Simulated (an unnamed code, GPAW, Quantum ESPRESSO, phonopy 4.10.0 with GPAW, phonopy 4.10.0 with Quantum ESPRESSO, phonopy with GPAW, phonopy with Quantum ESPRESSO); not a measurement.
# KSi3 (Pm-3m): converging finite-displacement phonons

Wanted: convergence of finite-displacement phonons of KSi3 (Pm-3m).

Method: DFT PBE, plane waves, GBRV ultrasoft pseudopotentials (first level), in Quantum ESPRESSO 7.5.

The structure was built from a prototype and need not be the compound's stable phase.

### 1. Starting point

The structure is cubic, space group Pm-3m (No. 221). The conventional cell has a = 4.825 Å, b = 4.825 Å, c = 4.825 Å, α = 90.00°, β = 90.00°, γ = 90.00°. Nearest to K lie 12 Si at 3.41 Å. Nearest to Si lie 4 K at 3.41 Å and 8 Si at 3.41 Å. Farther neighbours are not listed.

### 2. A first look

A cheap run with smearing and empty bands tells whether the crystal has a gap, which sets the smearing width and the k meshes later on.

This step: DFT PBE, scalar-relativistic, plane waves, PAW; PAW set soft_1 (unnamed code).

Contents of input.yaml:

```yaml
crystal:
  lattice:
    - [4.82487091, 0.0, 0.0]
    - [0.0, 4.82487091, 0.0]
    - [0.0, 0.0, 4.82487091]
  atoms:
    - { symbol: K, position: [0.0, 0.0, 0.0] }
    - { symbol: Si, position: [0.0, 0.5, 0.5] }
    - { symbol: Si, position: [0.5, 0.0, 0.5] }
    - { symbol: Si, position: [0.5, 0.5, 0.0] }
kpoints:
  mp_grid: { grid: [4, 4, 4] }
hamiltonian:
  xc: pbe
  pseudopotentials: { kind: paw, paw: { folder: soft_1 } }
scf:
  occupations: { method: gaussian, width: 0.1 }
output:
  forces: true
  stress: true
  eigenvalues: true
```

Run with:

```
$ dft run input.yaml --threads 4 --pin off --max-ram 9216MiB --backend cpu --events-out ev --progress --plain --runs-dir out
```

Numbers of over 12 decimals in the logs are rounded to 6 here.

Output:

```text
Engine: dft, aarch64-unknown-linux-gnu
Pseudopotentials: kind: paw
Pseudopotential: K, paw, valence charge 9, recommended cutoff 420 eV (normal), soft_1/K.paw
Pseudopotential: Si, paw, valence charge 4, recommended cutoff 420 eV (normal), soft_1/Si.paw
Functional definition: PBE
  parameter kappa = 0.804
  parameter beta = 0.066725
  exchange = pbe_x(kappa = kappa, mu = beta*pi^2/3)
  correlation = pbe_c(beta = beta)
Crystal: 4 atoms, lattice volume = 112.320 Å³
Basis set: ecut = 420 eV, 2205 PW (Γ), exchange–correlation on 72×72×72 points (8 copies of the dense FFT grid, shifted against one another)
Bands: 15, of which v1, the nominal top of the filled ones, is band 11 counted from 1 (10 counted from 0)
Symmetry: 48 space group operations
Space group: Pm-3m (ITA 221), of the structure as read, at distance tolerance 4.8e-5 Å
k-points: 10 of 64
Non-local potential: K, projectors of the file, l = 0: 3, l = 1: 2, l = 2: 2
[...]
E_smearing   = -0.022441  (= −TS)
  E_closure    = 0.000000  (closes the sum)
  Σ components = -3441.066972   (vs F -3441.066972, Δ=0.00e0)
--- Forces (eV/Å), atoms counted from 1 ---
  atom   1  K     -0.00000000    -0.00000000     0.00000000
  atom   2  Si    -0.00000000     0.00000000     0.00000000
  atom   3  Si     0.00000000    -0.00000000     0.00000000
  atom   4  Si    -0.00000000     0.00000000     0.00000000
  max |Σ_I F_I| component: 4.11e-31 eV/Å
--- Stress (GPa, compression-positive) ---
       -7.829469      -0.000000       0.000000
        0.000000      -7.829469      -0.000000
        0.000000      -0.000000      -7.829469
  P = ⅓ Tr σ = -7.8295 GPa (-78.295 kbar)
--- Band table (eV; the first three rows and the last of 10) ---
  k-point 0: bands = [... 7 lower, 2.4039, 2.4039, 2.4039, 5.8601, 5.8601, 5.8601, 7.1896, 8.0170]
  k-point 1: bands = [... 7 lower, 2.6058, 2.6058, 3.1994, 4.7935, 5.1358, 5.1358, 6.6581, 7.4297]
  k-point 2: bands = [... 7 lower, 2.9058, 2.9058, 4.0950, 4.4528, 4.4528, 4.5322, 5.0312, 7.1438]
  k-point 9: bands = [... 7 lower, 0.8046, 2.1399, 2.1399, 2.1399, 7.4255, 8.2157, 8.2157, 8.2157]
[key lines of the parts left out:]
SCF converged after 7 iterations
Free energy (F): -3441.066972 eV
Fermi energy:    4.239956 eV
```

Wall time 1.6 s (4 threads of Arm Neoverse V2, shared host); peak memory 0.39 GiB.

Numbers from this step:

```
pressure          : -7.829 GPa
volume per atom   : 28.08 Å³
gap on the k-mesh : 0 eV
```

No gap opens on this mesh, so smearing is kept; the start stands at -7.8 GPa.

### 3. The level's own cell, Quantum ESPRESSO PBE

A level has its own equilibrium cell, which is sought here; levels that aren't relaxed below take the first one's cell. Plane waves with GBRV ultrasoft potentials: the basis doesn't move with the atoms and converges with the cutoff.

This step: DFT PBE, plane waves, GBRV ultrasoft pseudopotentials (Quantum ESPRESSO 7.5).

Contents of relax.py:

```python
import os
import numpy as np
from ase.io import read, write
from ase.calculators.espresso import Espresso, EspressoProfile
from ase.constraints import FixSymmetry
from ase.optimize import BFGS
from ase.filters import FrechetCellFilter

def calculator(label):
    return Espresso(profile=EspressoProfile(command='mpirun -n 4 pw.x -nk 4', pseudo_dir=os.path.abspath('pseudo')), directory=label,
                    pseudopotentials={'K': 'K.upf', 'Si': 'Si.upf'}, kpts=(10, 10, 10),
                    input_data=dict(ecutwfc=54.0, ecutrho=324.0, occupations='smearing', smearing='fd', degauss=0.00735, conv_thr=1e-10,
                                    mixing_beta=0.7, electron_maxstep=200, tprnfor=True, tstress=True, disk_io='none'))

atoms = read('POSCAR')
atoms.set_constraint(FixSymmetry(atoms, symprec=1e-3))
atoms.calc = calculator('relax')
opt = BFGS(FrechetCellFilter(atoms), trajectory='relax.traj')
if not opt.run(fmax=0.002, steps=80):
    raise RuntimeError('relaxation not converged')
print('cell', atoms.cell.cellpar().round(4), 'volume per atom', round(atoms.get_volume() / len(atoms), 4))
```

Contents of POSCAR:

```
K  Si
 1.0000000000000000
     4.8248709099999996    0.0000000000000000    0.0000000000000000
     0.0000000000000000    4.8248709099999996    0.0000000000000000
     0.0000000000000000    0.0000000000000000    4.8248709099999996
 K   Si 
   1   3
Direct
  0.0000000000000000  0.0000000000000000  0.0000000000000000
  0.0000000000000000  0.5000000000000000  0.5000000000000000
  0.5000000000000000  0.0000000000000000  0.5000000000000000
  0.5000000000000000  0.5000000000000000  0.0000000000000000
```

Run with:

```
$ python relax.py
```

Output:

```text
[clock times left out]
Step          Energy          fmax
BFGS:    0    -1162.988923        1.316757
BFGS:    1    -1163.062222        1.283770
BFGS:    2    -1163.707296        0.840556
BFGS:    3    -1164.028653        0.195496
BFGS:    4    -1164.041890        0.050638
BFGS:    5    -1164.042861        0.002107
BFGS:    6    -1164.042859        0.000018
cell [ 4.2927  4.2927  4.2927 90.     90.     90.    ] volume per atom 19.776
```

Step by step:

```csv
step,energy less that of the first step (eV),volume (Å³)
1,0.0000,112.32
2,-0.0733,110.75
3,-0.7184,95.32
4,-1.0397,82.04
5,-1.0530,78.40
6,-1.0539,79.13
7,-1.0539,79.10
```

```csv
"conventional cell, symmetrised",before,after,change
a (Å),4.825,4.293,-11.0 %
b (Å),4.825,4.293,-11.0 %
c (Å),4.825,4.293,-11.0 %
volume (Å³/atom),28.08,19.78,-29.6 %
```

Final coordinates:

```
CELL_PARAMETERS angstrom
4.29272 0.00000 0.00000
0.00000 4.29272 0.00000
0.00000 0.00000 4.29272
ATOMIC_POSITIONS crystal
K 0.00000 0.00000 0.00000
Si 0.00000 0.50000 0.50000
Si 0.50000 0.00000 0.50000
Si 0.50000 0.50000 0.00000
```

Worked out from the results:

```
volume per atom : 19.78 Å³
```

The cutoff is raised for this step, since the stress converges more slowly than the forces and a low one would shrink the cell.

### 4. Forces on displaced atoms, Quantum ESPRESSO PBE (own cell)

At the zone centre all cells move alike, so single atoms of the unit cell are moved, by 0.02 Å along the few directions that symmetry leaves unlike. A plane-wave run of another program serves as the yardstick of the series.

Contents of forces.py:

```python
import os
import numpy as np
from ase.io import read, write
from ase.calculators.espresso import Espresso, EspressoProfile
from glob import glob

def calculator(label):
    return Espresso(profile=EspressoProfile(command='mpirun -n 4 pw.x -nk 4', pseudo_dir=os.path.abspath('pseudo')), directory=label,
                    pseudopotentials={'K': 'K.upf', 'Si': 'Si.upf'}, kpts=(10, 10, 10),
                    input_data=dict(ecutwfc=40.0, ecutrho=240.0, occupations='smearing', smearing='fd', degauss=0.00735, conv_thr=1e-10,
                                    mixing_beta=0.7, electron_maxstep=200, tprnfor=True, tstress=False, disk_io='none'))

forces = []
for name in sorted(glob('POSCAR-*')):
    atoms = read(name, format='vasp')
    atoms.calc = calculator(name.replace('POSCAR', 'disp'))
    forces.append(atoms.get_forces())
    print(name, 'energy', round(atoms.get_potential_energy(), 6), 'eV  largest force', round(float(abs(forces[-1]).max()), 5), 'eV/A', flush=True)
np.save('forces.npy', np.array(forces))
```

Contents of POSCAR:

```
K  Si
 1.0000000000000000
     4.2927216999999978    0.0000000000000000    0.0000000000000000
     0.0000000000000000    4.2927216999999978    0.0000000000000000
     0.0000000000000000    0.0000000000000000    4.2927216999999978
 K   Si 
   1   3
Direct
  0.0000000000000000  0.0000000000000000  0.0000000000000000
  0.0000000000000000  0.5000000000000000  0.5000000000000000
  0.5000000000000000  0.0000000000000000  0.5000000000000000
  0.5000000000000000  0.5000000000000000  0.0000000000000000
```

Contents of displace.py:

```python
import phonopy
from phonopy.interface.calculator import read_crystal_structure, write_supercells_with_displacements

cell, info = read_crystal_structure('POSCAR', interface_mode='vasp')
ph = phonopy.Phonopy(cell, supercell_matrix=[1, 1, 1], primitive_matrix='P')
ph.generate_displacements(distance=0.02)
write_supercells_with_displacements('vasp', ph.supercell, ph.supercells_with_displacements)
ph.save('phonopy_disp.yaml')
print(len(ph.supercells_with_displacements), 'displaced supercells of', len(ph.supercell), 'atoms')
```

Run with:

```
$ python displace.py
$ python forces.py
```

Output:

```text
POSCAR-001 energy -1164.008159 eV  largest force 0.14086 eV/A
POSCAR-002 energy -1164.0098 eV  largest force 0.05431 eV/A
```

The largest force components lie between 0.054 and 0.14 eV/Å. The forces are taken at 40 Ry, well under the cutoff of the relaxation, so they carry a larger basis error.

### 5. From forces to phonons, Quantum ESPRESSO PBE (own cell)

Forces over shifts give the constants, symmetry fills in the rest, and the drift of the forces is removed so that the acoustic modes vanish at Γ.

Contents of phonons.py:

```python
import numpy as np
import phonopy

ph = phonopy.load('phonopy_disp.yaml', produce_fc=False, is_nac=False)
f = np.load('forces.npy')
ph.forces = f - f.mean(axis=1, keepdims=True)
ph.produce_force_constants()
ph.symmetrize_force_constants()
ph.run_qpoints([[0, 0, 0]])
print('THz', np.round(ph.qpoints.frequencies[0], 3))
ph.set_irreps([0, 0, 0], degeneracy_tolerance=0.05)
ph.show_irreps()
```

Run with:

```
$ python phonons.py
```

Output:

```text
THz [-6.731 -6.731 -6.731 -0.     0.     0.     3.308  3.308  3.308  8.447
  8.447  8.447]

-------------------------------
  Irreducible representations
-------------------------------
q-point: [0. 0. 0.]
Point group: m-3m
Point group at q-point: m-3m

Original rotation matrices:

     1         2         3         4         5         6
 --------  --------  --------  --------  --------  --------
  1  0  0  -1  0  0   0 -1  0   0  1  0  -1  0  0   1  0  0
  0  1  0   0 -1  0   1  0  0  -1  0  0   0 -1  0   0  1  0
  0  0  1   0  0 -1   0  0  1   0  0 -1   0  0  1   0  0 -1

     7         8         9        10        11        12
 --------  --------  --------  --------  --------  --------
  0  1  0   0 -1  0   1  0  0  -1  0  0   0 -1  0   0  1  0
 -1  0  0   1  0  0   0 -1  0   0  1  0  -1  0  0   1  0  0
  0  0  1   0  0 -1   0  0 -1   0  0  1   0  0 -1   0  0  1

    13        14        15        16        17        18
 --------  --------  --------  --------  --------  --------
 -1  0  0   1  0  0   0  1  0   0 -1  0   0  0  1   0  0 -1
  0  1  0   0 -1  0   1  0  0  -1  0  0   1  0  0  -1  0  0
  0  0 -1   0  0  1   0  0 -1   0  0  1   0  1  0   0 -1  0

    19        20        21        22        23        24
 --------  --------  --------  --------  --------  --------
  0  0  1   0  0 -1   0  0  1   0  0 -1   0  0  1   0  0 -1
  0 -1  0   0  1  0  -1  0  0   1  0  0   0  1  0   0 -1  0
  1  0  0  -1  0  0   0 -1  0   0  1  0  -1  0  0   1  0  0

    25        26        27        28        29        30
 --------  --------  --------  --------  --------  --------
  0  0 -1   0  0  1   0  0 -1   0  0  1   0  0 -1   0  0  1
  1  0  0  -1  0  0   0 -1  0   0  1  0  -1  0  0   1  0  0
  0 -1  0   0  1  0  -1  0  0   1  0  0   0  1  0   0 -1  0

    31        32        33        34        35        36
 --------  --------  --------  --------  --------  --------
  0  0 -1   0  0  1   0  1  0   0 -1  0   1  0  0  -1  0  0
[...]
37        38        39        40        41        42
 --------  --------  --------  --------  --------  --------
[...]
43        44        45        46        47        48
 --------  --------  --------  --------  --------  --------
[...]
Transformation matrix:

 1.000  0.000  0.000
 0.000  1.000  0.000
 0.000  0.000  1.000

Rotation matrices after transformation matrix:

     E         i        C4        S4       C4^2       sgh
 --------  --------  --------  --------  --------  --------
[...]
C4        S4       C4^2       sgh       C2        sgd
 --------  --------  --------  --------  --------  --------
[...]
C4^2       sgh       C2        sgd       C3        S6
 --------  --------  --------  --------  --------  --------
[...]
C2        sgd       C3        S6        C4        S4
 --------  --------  --------  --------  --------  --------
[...]
C3        S6        C2        sgd       C3        S6
 --------  --------  --------  --------  --------  --------
[...]
C4        S4        C3        S6        C4        S4
 --------  --------  --------  --------  --------  --------
[...]
0  1  0   0 -1  0   0  0  1   0  0 -1   0  0  1   0  0 -1
  1  0  0  -1  0  0   1  0  0  -1  0  0   0 -1  0   0  1  0

    C3        S6        C2        sgd       C3        S6
 --------  --------  --------  --------  --------  --------
  0 -1  0   0  1  0  -1  0  0   1  0  0   0 -1  0   0  1  0
  0  0  1   0  0 -1   0  0  1   0  0 -1   0  0 -1   0  0  1
 -1  0  0   1  0  0   0  1  0   0 -1  0   1  0  0  -1  0  0

    C2        sgd       C3        S6        C4        S4
 --------  --------  --------  --------  --------  --------
 -1  0  0   1  0  0   0  1  0   0 -1  0   1  0  0  -1  0  0
  0  0 -1   0  0  1   0  0 -1   0  0  1   0  0 -1   0  0  1
  0 -1  0   0  1  0  -1  0  0   1  0  0   0  1  0   0 -1  0

Character table:

  1 (  -6.731): T1u
    ( 3,   0.0) ( 3, 180.0) ( 1,   0.0) ( 1, 180.0) ( 1, 180.0) ( 1,   0.0)
    ( 1,   0.0) ( 1, 180.0) ( 1, 180.0) ( 1,   0.0) ( 1, 180.0) ( 1,   0.0)
    ( 1, 180.0) ( 1,   0.0) ( 1, 180.0) ( 1,   0.0) ( 0,   0.0) ( 0,   0.0)
    ( 1, 180.0) ( 1,   0.0) ( 0,   0.0) ( 0,   0.0) ( 1,   0.0) ( 1, 180.0)
    ( 0,   0.0) ( 0,   0.0) ( 1, 180.0) ( 1,   0.0) ( 0,   0.0) ( 0,   0.0)
    ( 1,   0.0) ( 1, 180.0) ( 0,   0.0) ( 0,   0.0) ( 1,   0.0) ( 1, 180.0)
    ( 0,   0.0) ( 0,   0.0) ( 1, 180.0) ( 1,   0.0) ( 0,   0.0) ( 0,   0.0)
    ( 1, 180.0) ( 1,   0.0) ( 0,   0.0) ( 0,   0.0) ( 1,   0.0) ( 1, 180.0)

  4 (  -0.000): T1u
    ( 3,   0.0) ( 3, 180.0) ( 1,   0.0) ( 1, 180.0) ( 1, 180.0) ( 1,   0.0)
    ( 1,   0.0) ( 1, 180.0) ( 1, 180.0) ( 1,   0.0) ( 1, 180.0) ( 1,   0.0)
    ( 1, 180.0) ( 1,   0.0) ( 1, 180.0) ( 1,   0.0) ( 0,   0.0) ( 0,   0.0)
    ( 1, 180.0) ( 1,   0.0) ( 0,   0.0) ( 0,   0.0) ( 1,   0.0) ( 1, 180.0)
    ( 0,   0.0) ( 0,   0.0) ( 1, 180.0) ( 1,   0.0) ( 0,   0.0) ( 0,   0.0)
    ( 1,   0.0) ( 1, 180.0) ( 0,   0.0) ( 0,   0.0) ( 1,   0.0) ( 1, 180.0)
    ( 0,   0.0) ( 0,   0.0) ( 1, 180.0) ( 1,   0.0) ( 0,   0.0) ( 0,   0.0)
    ( 1, 180.0) ( 1,   0.0) ( 0,   0.0) ( 0,   0.0) ( 1,   0.0) ( 1, 180.0)

  7 (   3.308): T2u
[...]
10 (   8.447): T1u
    ( 3,   0.0) ( 3, 180.0) ( 1,   0.0) ( 1, 180.0) ( 1, 180.0) ( 1,   0.0)
    ( 1,   0.0) ( 1, 180.0) ( 1, 180.0) ( 1,   0.0) ( 1, 180.0) ( 1,   0.0)
    ( 1, 180.0) ( 1,   0.0) ( 1, 180.0) ( 1,   0.0) ( 0,   0.0) ( 0,   0.0)
    ( 1, 180.0) ( 1,   0.0) ( 0,   0.0) ( 0,   0.0) ( 1,   0.0) ( 1, 180.0)
    ( 0,   0.0) ( 0,   0.0) ( 1, 180.0) ( 1,   0.0) ( 0,   0.0) ( 0,   0.0)
    ( 1,   0.0) ( 1, 180.0) ( 0,   0.0) ( 0,   0.0) ( 1,   0.0) ( 1, 180.0)
    ( 0,   0.0) ( 0,   0.0) ( 1, 180.0) ( 1,   0.0) ( 0,   0.0) ( 0,   0.0)
    ( 1, 180.0) ( 1,   0.0) ( 0,   0.0) ( 0,   0.0) ( 1,   0.0) ( 1, 180.0)
```

Worked out from the results:

* highest optical zone-centre mode (no LO-TO term): 281.8 cm⁻¹
* lowest optical zone-centre mode: -224.5 cm⁻¹

No LO-TO term; unit eigenvectors of the mass-weighted matrix. The modes at Γ (shares of kinetic energy by element, %) (negative means imaginary):

```csv
mode,frequency (cm⁻¹),symmetry,K %,Si %
1,-224.5,T1u,4,96
2,-224.5,T1u,4,96
3,-224.5,T1u,4,96
4,0.0,T1u,32,68
5,0.0,T1u,32,68
6,0.0,T1u,32,68
7,110.3,T2u,0,100
8,110.3,T2u,0,100
9,110.3,T2u,0,100
10,281.8,T1u,64,36
11,281.8,T1u,64,36
12,281.8,T1u,64,36
```

Displacements in mode 2 (-224.5 cm⁻¹), the largest set to 1:
```
K1   0.00 -0.20  0.05
Si2  0.02 -0.36  0.08
Si3 -0.01  1.00  0.08
Si4 -0.01 -0.36 -0.23
```

Displacements in mode 10 (281.8 cm⁻¹), the largest set to 1:
```
K1   0.00  0.02  1.00
Si2  0.00 -0.01 -0.61
Si3  0.00  0.00 -0.61
Si4  0.00 -0.01 -0.17
```

The lowest optical mode at Γ is imaginary, 225i cm⁻¹.

### 6. Forces on displaced atoms, k mesh 13×13×13

Forces are sums over the zone, so the k mesh is scanned at a fixed cell. Atomic orbitals (sz(dzp)) on a grid make a smaller and less complete basis than plane waves.

This step: DFT PBE, scalar-relativistic, numerical atomic orbitals (sz(dzp)), GPAW PAW setups (GPAW 26.7.0).

Contents of forces.py:

```python
import os
import numpy as np
from ase.io import read, write
from gpaw import GPAW, FermiDirac
from glob import glob
from ase.parallel import parprint, world

def calculator(label):
    return GPAW(mode='lcao', basis='sz(dzp)', h=0.14, xc='PBE', kpts={'size': (13, 13, 13), 'gamma': True},
                occupations=FermiDirac(0.1), convergence={'density': 1e-7}, maxiter=200, txt=label + '.txt')

forces = []
for name in sorted(glob('POSCAR-*')):
    atoms = read(name, format='vasp')
    atoms.calc = calculator(name.replace('POSCAR', 'disp'))
    forces.append(atoms.get_forces())
    parprint(name, 'energy', round(atoms.get_potential_energy(), 6), 'eV  largest force', round(float(abs(forces[-1]).max()), 5), 'eV/A', flush=True)
if world.rank == 0:
    np.save('forces.npy', np.array(forces))
```

POSCAR is that of step 4.

displace.py is that of step 4.

Run with:

```
$ python displace.py
$ mpirun -n 4 gpaw python forces.py
```

Output:

```text

```

The run was cut off at its time limit.

The time allotted to this level ran out, so this level gives no phonons.

### 7. Forces on displaced atoms, k mesh 3×3×3

Edit forces.py of step 6 so:

```diff
@@ -8,3 +8,3 @@
 def calculator(label):
-    return GPAW(mode='lcao', basis='sz(dzp)', h=0.14, xc='PBE', kpts={'size': (13, 13, 13), 'gamma': True},
+    return GPAW(mode='lcao', basis='sz(dzp)', h=0.14, xc='PBE', kpts={'size': (3, 3, 3), 'gamma': True},
                 occupations=FermiDirac(0.1), convergence={'density': 1e-7}, maxiter=200, txt=label + '.txt')
```

POSCAR is that of step 6.

displace.py is that of step 6.

Output:

```text
POSCAR-001 energy -11.683938 eV  largest force 0.16634 eV/A
POSCAR-002 energy -11.686137 eV  largest force 0.08675 eV/A
```

The largest force components lie between 0.087 and 0.17 eV/Å.

### 8. From forces to phonons, k mesh 3×3×3

phonons.py is that of step 5.

Run with:

```
$ python phonons.py
```

Output:

```text
THz [-8.443 -8.443 -8.443 -0.     0.     0.     2.055  2.055  2.055  9.464
  9.464  9.464]

-------------------------------
  Irreducible representations
-------------------------------
q-point: [0. 0. 0.]
Point group: m-3m
Point group at q-point: m-3m

Original rotation matrices:

     1         2         3         4         5         6
 --------  --------  --------  --------  --------  --------
  1  0  0  -1  0  0   0 -1  0   0  1  0  -1  0  0   1  0  0
  0  1  0   0 -1  0   1  0  0  -1  0  0   0 -1  0   0  1  0
  0  0  1   0  0 -1   0  0  1   0  0 -1   0  0  1   0  0 -1

     7         8         9        10        11        12
 --------  --------  --------  --------  --------  --------
[...]
13        14        15        16        17        18
 --------  --------  --------  --------  --------  --------
[...]
37        38        39        40        41        42
[...]
43        44        45        46        47        48
[...]
Transformation matrix:

 1.000  0.000  0.000
 0.000  1.000  0.000
 0.000  0.000  1.000
[...]
C4^2       sgh       C2        sgd       C3        S6
[...]
C2        sgd       C3        S6        C4        S4
[...]
C3        S6        C2        sgd       C3        S6
[...]
C4        S4        C3        S6        C4        S4
[...]
C3        S6        C2        sgd       C3        S6
 --------  --------  --------  --------  --------  --------
[...]
C2        sgd       C3        S6        C4        S4
 --------  --------  --------  --------  --------  --------
[...]
0  0 -1   0  0  1   0  0 -1   0  0  1   0  0 -1   0  0  1
  0 -1  0   0  1  0  -1  0  0   1  0  0   0  1  0   0 -1  0

Character table:

  1 (  -8.443): T1u
    ( 3,   0.0) ( 3, 180.0) ( 1,   0.0) ( 1, 180.0) ( 1, 180.0) ( 1,   0.0)
    ( 1,   0.0) ( 1, 180.0) ( 1, 180.0) ( 1,   0.0) ( 1, 180.0) ( 1,   0.0)
    ( 1, 180.0) ( 1,   0.0) ( 1, 180.0) ( 1,   0.0) ( 0,   0.0) ( 0,   0.0)
[...]
4 (   0.000): T1u
[...]
7 (   2.055): T2u
[...]
10 (   9.464): T1u
[...]
( 0,   0.0) ( 0,   0.0) ( 1, 180.0) ( 1,   0.0) ( 0,   0.0) ( 0,   0.0)
    ( 1, 180.0) ( 1,   0.0) ( 0,   0.0) ( 0,   0.0) ( 1,   0.0) ( 1, 180.0)
```

The highest optical mode goes from 282 cm⁻¹ in the first run to 316 cm⁻¹ in the same cell.

(Part 1 of 2 ends here.)

[Host names and launcher messages were left out of these logs when they were recorded.]

[Logs are printed without paths, hosts, clocks, repeated set-up lines and the standing remarks that a program may print on its own settings, such as how far it seeks lower states.]

[Hosts, paths, dates, database ids (printed as entryN), source tags and the programs' standing remarks are cut or masked in the printed files.]
